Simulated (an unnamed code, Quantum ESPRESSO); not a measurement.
# Charging Ta(110), 4 layers, one monolayer of H on top sites, part 3 of 5

Aim: potential against charge for Ta(110), 4 layers, one monolayer of H on top sites facing a metal electrode, and the capacitance that follows.

Quantum ESPRESSO 7.5; plane-wave DFT, PBE, GBRV ultrasoft pseudopotentials; geometry by the unnamed code with PAW datasets.

So far. Step 3 (SCF with pw.x: charge -0.0232 e): Gauss's law asks for a slope of 180.95 q/A = -0.542 eV/Å in the gap; the run gives -0.543. Step 4 (Self-consistent run: charge -0.0116 e): The electrode's potential over the Fermi level goes from 3.519 to 5.069 eV, the far face's from 4.850 to 4.851 eV.

**5. Ground state**

Input file q2.in:

```
&control
  prefix = 'q2'
  outdir = './out'
  pseudo_dir = './pseudo'
  calculation = 'scf'
  tprnfor = .true.
/
&system
  ibrav = 0
  nat = 5
  ntyp = 2
  ecutwfc = 40
  ecutrho = 200
  occupations = 'smearing'
  smearing = 'mv'
  degauss = 0.02
  assume_isolated = 'esm'
  esm_bc = 'bc3'
  tot_charge = 0.0
/
&electrons
  conv_thr = 1e-08
  mixing_beta = 0.4
  electron_maxstep = 120
  mixing_mode = 'local-TF'
  startingpot = 'file'
/
ATOMIC_SPECIES
  Ta  180.9479  ta_pbe_v1.uspp.F.UPF
  H   1.0080  h_pbe_v1.4.uspp.F.UPF
CELL_PARAMETERS angstrom
  2.34052344570000 -1.65500000000000 0.00000000000000
  2.34052344570000 1.65500000000000 0.00000000000000
  0.00000000000000 0.00000000000000 25.02157033720000
ATOMIC_POSITIONS crystal
  Ta  0.000000000000 0.000000000000 -0.098121822047
  Ta  0.500000000000 0.500000000000 -0.004581592047
  Ta  0.000000000000 0.000000000000 0.088165028457
  Ta  0.500000000000 0.500000000000 0.185523600113
  H   0.500000000000 0.500000000000 0.257584235726
K_POINTS automatic
  10 10 1 0 0 0
```

On the command line:

```
cp -r out/q1.save out/q2.save
OMP_NUM_THREADS=1 mpirun -n 2 pw.x -nk 2 -in q2.in > q2.out
```

Log:

```text
[banner, memory and clock lines left out]
Program PWSCF v.7.5 starts
[...]
Message from routine setup:
[...]
number of electrons       =        53.00
     number of Kohn-Sham states=           32
     kinetic-energy cutoff     =      40.0000  Ry
     charge density cutoff     =     200.0000  Ry
[...]
number of k points=    31  Marzari-Vanderbilt smearing, width (Ry)=  0.0200
[...]
Dense  grid:    62397 G-vectors     FFT dimensions: (  25,  25, 216)
[...]
The initial density is read from file :
[...]
negative rho (up, down):  3.908E-01 0.000E+00
     Starting wfcs are   53 randomized atomic wfcs
[...]
negative rho (up, down):  3.911E-01 0.000E+00
[...]
estimated scf accuracy    <       2.35647902 Ry
[...]
negative rho (up, down):  3.913E-01 0.000E+00
[...]
estimated scf accuracy    <       0.12062970 Ry
[...]
negative rho (up, down):  3.910E-01 0.000E+00
[...]
estimated scf accuracy    <       0.00692520 Ry
[...]
negative rho (up, down):  3.909E-01 0.000E+00
[...]
estimated scf accuracy    <       0.03659735 Ry
[...]
negative rho (up, down):  3.906E-01 0.000E+00
[...]
estimated scf accuracy    <       0.00849039 Ry
[...]
negative rho (up, down):  3.902E-01 0.000E+00
[...]
estimated scf accuracy    <       0.00161484 Ry
[...]
negative rho (up, down):  3.903E-01 0.000E+00
[...]
estimated scf accuracy    <       0.00084704 Ry
[...]
negative rho (up, down):  3.903E-01 0.000E+00
[...]
estimated scf accuracy    <       0.00005172 Ry
[...]
negative rho (up, down):  3.903E-01 0.000E+00
[...]
estimated scf accuracy    <       0.00005444 Ry
[...]
negative rho (up, down):  3.905E-01 0.000E+00
[...]
estimated scf accuracy    <       0.00002915 Ry
[...]
negative rho (up, down):  3.905E-01 0.000E+00
[...]
estimated scf accuracy    <       0.00061771 Ry
[...]
negative rho (up, down):  3.905E-01 0.000E+00
[...]
estimated scf accuracy    <       0.00044591 Ry
[...]
negative rho (up, down):  3.906E-01 0.000E+00
[...]
estimated scf accuracy    <       0.00006159 Ry
[...]
negative rho (up, down):  3.907E-01 0.000E+00
[...]
estimated scf accuracy    <       0.00000169 Ry
[...]
negative rho (up, down):  3.907E-01 0.000E+00
[...]
estimated scf accuracy    <       0.00000366 Ry
[...]
negative rho (up, down):  3.907E-01 0.000E+00
[...]
estimated scf accuracy    <       0.00000157 Ry
[...]
negative rho (up, down):  3.908E-01 0.000E+00
[...]
estimated scf accuracy    <       0.00000196 Ry
[...]
negative rho (up, down):  3.908E-01 0.000E+00
[...]
estimated scf accuracy    <       0.00000248 Ry
[...]
negative rho (up, down):  3.908E-01 0.000E+00
[...]
estimated scf accuracy    <       0.00000031 Ry
[...]
negative rho (up, down):  3.908E-01 0.000E+00
[...]
estimated scf accuracy    <       0.00000011 Ry
[...]
negative rho (up, down):  3.908E-01 0.000E+00
[...]
estimated scf accuracy    <       0.00000018 Ry
[...]
negative rho (up, down):  3.908E-01 0.000E+00
[...]
estimated scf accuracy    <       0.00000020 Ry
[...]
negative rho (up, down):  3.908E-01 0.000E+00
[...]
estimated scf accuracy    <       0.00000008 Ry
[...]
negative rho (up, down):  3.908E-01 0.000E+00
[...]
estimated scf accuracy    <       0.00000009 Ry
[...]
negative rho (up, down):  3.908E-01 0.000E+00
[...]
estimated scf accuracy    <       0.00000016 Ry
[...]
negative rho (up, down):  3.908E-01 0.000E+00
[...]
estimated scf accuracy    <       0.00000007 Ry
[...]
negative rho (up, down):  3.908E-01 0.000E+00
[...]
estimated scf accuracy    <       0.00000006 Ry
[...]
negative rho (up, down):  3.908E-01 0.000E+00
[...]
estimated scf accuracy    <       0.00000006 Ry
[...]
negative rho (up, down):  3.908E-01 0.000E+00
[...]
estimated scf accuracy    <       0.00000008 Ry
[...]
negative rho (up, down):  3.908E-01 0.000E+00
[...]
estimated scf accuracy    <       0.00000020 Ry
[...]
negative rho (up, down):  3.908E-01 0.000E+00
[...]
estimated scf accuracy    <       0.00000003 Ry
[...]
negative rho (up, down):  3.908E-01 0.000E+00
[...]
the Fermi energy is    -6.6244 ev
!    total energy              =    -568.48180397 Ry
     estimated scf accuracy    <          3.1E-09 Ry
     smearing contrib. (-TS)   =       0.00228988 Ry
     internal energy E=F+TS    =    -568.48409384 Ry
[...]
one-electron contribution =  -47094.45491453 Ry
     hartree contribution      =   23524.72944220 Ry
     xc contribution           =    -169.41471318 Ry
     ewald contribution        =   23170.65609167 Ry
     convergence has been achieved in  32 iterations
     negative rho (up, down):  3.908E-01 0.000E+00
[...]
Total force =     0.020088     Total SCF correction =     0.000284
[...]
```

Read from the output:

```
Fermi energy                                                   : -6.624 eV
vacuum line at the lower end of the cell, over the Fermi level : 4.848 eV
slope of the potential above                                   : -3.95e-5 eV/Å
vacuum line at the upper end of the cell, over the Fermi level : 6.624 eV
```

The run needed 32 iterations to bring the estimated error under 1e-08 Ry.

The electrode's potential over the Fermi level goes from 5.069 to 6.624 eV, the far face's from 4.851 to 4.848 eV.

**6. Ground state: charge 0.0116 e**

q3.in is the input of step 5 with these lines changed:

```diff
@@ -1,3 +1,3 @@
 &control
-  prefix = 'q2'
+  prefix = 'q3'
   outdir = './out'
@@ -18,3 +18,3 @@
   esm_bc = 'bc3'
-  tot_charge = 0.0
+  tot_charge = 0.0116
 /
```

On the command line:

```
cp -r out/q2.save out/q3.save
OMP_NUM_THREADS=1 mpirun -n 2 pw.x -nk 2 -in q3.in > q3.out
```

Log:

```text
[banner, memory and clock lines left out]
Program PWSCF v.7.5 starts
[...]
Message from routine setup:
[...]
number of electrons       =        52.99
     number of Kohn-Sham states=           32
     kinetic-energy cutoff     =      40.0000  Ry
     charge density cutoff     =     200.0000  Ry
[...]
number of k points=    31  Marzari-Vanderbilt smearing, width (Ry)=  0.0200
[...]
Dense  grid:    62397 G-vectors     FFT dimensions: (  25,  25, 216)
[...]
The initial density is read from file :
[...]
negative rho (up, down):  3.908E-01 0.000E+00
     Starting wfcs are   53 randomized atomic wfcs
[...]
negative rho (up, down):  3.911E-01 0.000E+00
[...]
estimated scf accuracy    <       2.40494132 Ry
[...]
negative rho (up, down):  3.913E-01 0.000E+00
[...]
estimated scf accuracy    <       0.11670281 Ry
[...]
negative rho (up, down):  3.911E-01 0.000E+00
[...]
estimated scf accuracy    <       0.00660806 Ry
[...]
negative rho (up, down):  3.909E-01 0.000E+00
[...]
estimated scf accuracy    <       0.03854518 Ry
[...]
negative rho (up, down):  3.906E-01 0.000E+00
[...]
estimated scf accuracy    <       0.00816288 Ry
[...]
negative rho (up, down):  3.902E-01 0.000E+00
[...]
estimated scf accuracy    <       0.00196197 Ry
[...]
negative rho (up, down):  3.903E-01 0.000E+00
[...]
estimated scf accuracy    <       0.00085697 Ry
[...]
negative rho (up, down):  3.903E-01 0.000E+00
[...]
estimated scf accuracy    <       0.00022207 Ry
[...]
negative rho (up, down):  3.903E-01 0.000E+00
[...]
estimated scf accuracy    <       0.00005783 Ry
[...]
negative rho (up, down):  3.904E-01 0.000E+00
[...]
estimated scf accuracy    <       0.00002896 Ry
[...]
negative rho (up, down):  3.905E-01 0.000E+00
[...]
estimated scf accuracy    <       0.00022535 Ry
[...]
negative rho (up, down):  3.905E-01 0.000E+00
[...]
estimated scf accuracy    <       0.00047288 Ry
[...]
negative rho (up, down):  3.906E-01 0.000E+00
[...]
estimated scf accuracy    <       0.00001089 Ry
[...]
negative rho (up, down):  3.906E-01 0.000E+00
[...]
estimated scf accuracy    <       0.00000322 Ry
[...]
negative rho (up, down):  3.907E-01 0.000E+00
[...]
estimated scf accuracy    <       0.00000449 Ry
[...]
negative rho (up, down):  3.908E-01 0.000E+00
[...]
estimated scf accuracy    <       0.00000719 Ry
[...]
negative rho (up, down):  3.908E-01 0.000E+00
[...]
estimated scf accuracy    <       0.00000050 Ry
[...]
negative rho (up, down):  3.908E-01 0.000E+00
[...]
estimated scf accuracy    <       0.00000013 Ry
[...]
negative rho (up, down):  3.908E-01 0.000E+00
[...]
estimated scf accuracy    <       0.00000016 Ry
[...]
negative rho (up, down):  3.908E-01 0.000E+00
[...]
estimated scf accuracy    <       0.00000010 Ry
[...]
negative rho (up, down):  3.908E-01 0.000E+00
[...]
estimated scf accuracy    <       0.00000020 Ry
[...]
negative rho (up, down):  3.908E-01 0.000E+00
[...]
estimated scf accuracy    <       0.00000011 Ry
[...]
negative rho (up, down):  3.908E-01 0.000E+00
[...]
estimated scf accuracy    <       0.00000004 Ry
[...]
negative rho (up, down):  3.908E-01 0.000E+00
[...]
estimated scf accuracy    <       0.00000010 Ry
[...]
negative rho (up, down):  3.908E-01 0.000E+00
[...]
estimated scf accuracy    <       0.00000004 Ry
[...]
negative rho (up, down):  3.908E-01 0.000E+00
[...]
the Fermi energy is    -8.1839 ev
!    total energy              =    -568.47549081 Ry
     estimated scf accuracy    <          1.0E-08 Ry
     smearing contrib. (-TS)   =       0.00228633 Ry
     internal energy E=F+TS    =    -568.47777714 Ry
[...]
one-electron contribution =  -47088.38629910 Ry
     hartree contribution      =   23518.66045756 Ry
     xc contribution           =    -169.40802726 Ry
     ewald contribution        =   23170.65609167 Ry
     convergence has been achieved in  26 iterations
     negative rho (up, down):  3.908E-01 0.000E+00
[...]
Total force =     0.020157     Total SCF correction =     0.000595
[...]
```

This step gave:

- Fermi energy: -8.184 eV
- slope of the potential above: 0.2712 eV/Å
- vacuum line at the upper end of the cell, over the Fermi level: 8.184 eV

The electrode's potential over the Fermi level goes from 6.624 to 8.184 eV, the far face's from 4.848 to 4.848 eV.

**7. Ground state: charge 0.0232 e**

q4.in is the input of step 6 with these lines changed:

```diff
@@ -1,3 +1,3 @@
 &control
-  prefix = 'q3'
+  prefix = 'q4'
   outdir = './out'
@@ -18,3 +18,3 @@
   esm_bc = 'bc3'
-  tot_charge = 0.0116
+  tot_charge = 0.0232
 /
```

On the command line:

```
cp -r out/q3.save out/q4.save
OMP_NUM_THREADS=1 mpirun -n 2 pw.x -nk 2 -in q4.in > q4.out
```

Log:

```text
[banner, memory and clock lines left out]
Program PWSCF v.7.5 starts
[...]
Message from routine setup:
[...]
number of electrons       =        52.98
     number of Kohn-Sham states=           32
     kinetic-energy cutoff     =      40.0000  Ry
     charge density cutoff     =     200.0000  Ry
[...]
number of k points=    31  Marzari-Vanderbilt smearing, width (Ry)=  0.0200
[...]
Dense  grid:    62397 G-vectors     FFT dimensions: (  25,  25, 216)
[...]
The initial density is read from file :
[...]
negative rho (up, down):  3.907E-01 0.000E+00
     Starting wfcs are   53 randomized atomic wfcs
[...]
negative rho (up, down):  3.911E-01 0.000E+00
[...]
estimated scf accuracy    <       2.42593416 Ry
[...]
negative rho (up, down):  3.913E-01 0.000E+00
[...]
estimated scf accuracy    <       0.11277516 Ry
[...]
negative rho (up, down):  3.911E-01 0.000E+00
[...]
estimated scf accuracy    <       0.00643547 Ry
[...]
negative rho (up, down):  3.909E-01 0.000E+00
[...]
estimated scf accuracy    <       0.03493091 Ry
[...]
negative rho (up, down):  3.906E-01 0.000E+00
[...]
estimated scf accuracy    <       0.00771076 Ry
[...]
negative rho (up, down):  3.902E-01 0.000E+00
[...]
estimated scf accuracy    <       0.00187444 Ry
[...]
negative rho (up, down):  3.902E-01 0.000E+00
[...]
estimated scf accuracy    <       0.00094650 Ry
[...]
negative rho (up, down):  3.903E-01 0.000E+00
[...]
estimated scf accuracy    <       0.00007625 Ry
[...]
negative rho (up, down):  3.903E-01 0.000E+00
[...]
estimated scf accuracy    <       0.00008791 Ry
[...]
negative rho (up, down):  3.904E-01 0.000E+00
[...]
estimated scf accuracy    <       0.00004438 Ry
[...]
negative rho (up, down):  3.905E-01 0.000E+00
[...]
estimated scf accuracy    <       0.00041971 Ry
[...]
negative rho (up, down):  3.905E-01 0.000E+00
[...]
estimated scf accuracy    <       0.00050034 Ry
[...]
negative rho (up, down):  3.906E-01 0.000E+00
[...]
estimated scf accuracy    <       0.00002380 Ry
[...]
negative rho (up, down):  3.907E-01 0.000E+00
[...]
estimated scf accuracy    <       0.00007935 Ry
[...]
negative rho (up, down):  3.908E-01 0.000E+00
[...]
estimated scf accuracy    <       0.00000383 Ry
[...]
negative rho (up, down):  3.908E-01 0.000E+00
[...]
estimated scf accuracy    <       0.00000251 Ry
[...]
negative rho (up, down):  3.908E-01 0.000E+00
[...]
estimated scf accuracy    <       0.00000597 Ry
[...]
negative rho (up, down):  3.908E-01 0.000E+00
[...]
estimated scf accuracy    <       0.00000748 Ry
[...]
negative rho (up, down):  3.908E-01 0.000E+00
[...]
estimated scf accuracy    <       0.00000022 Ry
[...]
negative rho (up, down):  3.908E-01 0.000E+00
[...]
estimated scf accuracy    <       0.00000047 Ry
[...]
negative rho (up, down):  3.908E-01 0.000E+00
[...]
estimated scf accuracy    <       0.00000004 Ry
[...]
negative rho (up, down):  3.908E-01 0.000E+00
[...]
estimated scf accuracy    <       0.00000003 Ry
[...]
negative rho (up, down):  3.908E-01 0.000E+00
[...]
estimated scf accuracy    <       0.00000002 Ry
[...]
negative rho (up, down):  3.908E-01 0.000E+00
[...]
estimated scf accuracy    <       0.00000002 Ry
[...]
negative rho (up, down):  3.908E-01 0.000E+00
[...]
the Fermi energy is    -9.7492 ev
!    total energy              =    -568.46784573 Ry
     estimated scf accuracy    <          2.1E-09 Ry
     smearing contrib. (-TS)   =       0.00228174 Ry
     internal energy E=F+TS    =    -568.47012747 Ry
[...]
one-electron contribution =  -47082.29430308 Ry
     hartree contribution      =   23512.56940608 Ry
     xc contribution           =    -169.40132214 Ry
     ewald contribution        =   23170.65609167 Ry
     convergence has been achieved in  25 iterations
     negative rho (up, down):  3.908E-01 0.000E+00
[...]
Total force =     0.020167     Total SCF correction =     0.000388
[...]
```

Numbers from this step:

| Property | Result |
| --- | --- |
| Fermi energy | -9.749 eV |
| vacuum line at the lower end of the cell, over the Fermi level | 4.847 eV |
| slope of the potential above | 0.5425 eV/Å |
| vacuum line at the upper end of the cell, over the Fermi level | 9.750 eV |

The electrode's potential over the Fermi level goes from 8.184 to 9.750 eV, the far face's from 4.848 to 4.847 eV.

[end of part 3 of 5]

[Logs are printed without paths, hosts, clocks, repeated set-up lines and the standing remarks that a program may print on its own settings, such as how far it seeks lower states.]

[Hosts, paths, dates, database ids (printed as entryN), source tags and the programs' standing remarks are cut or masked in the printed files.]

[Maps of the electrostatic potential energy from the unnamed code leave out the sawtooth potential of an applied field or a dipole correction, so their vacuum need not be flat; planar profiles and work functions include it.]
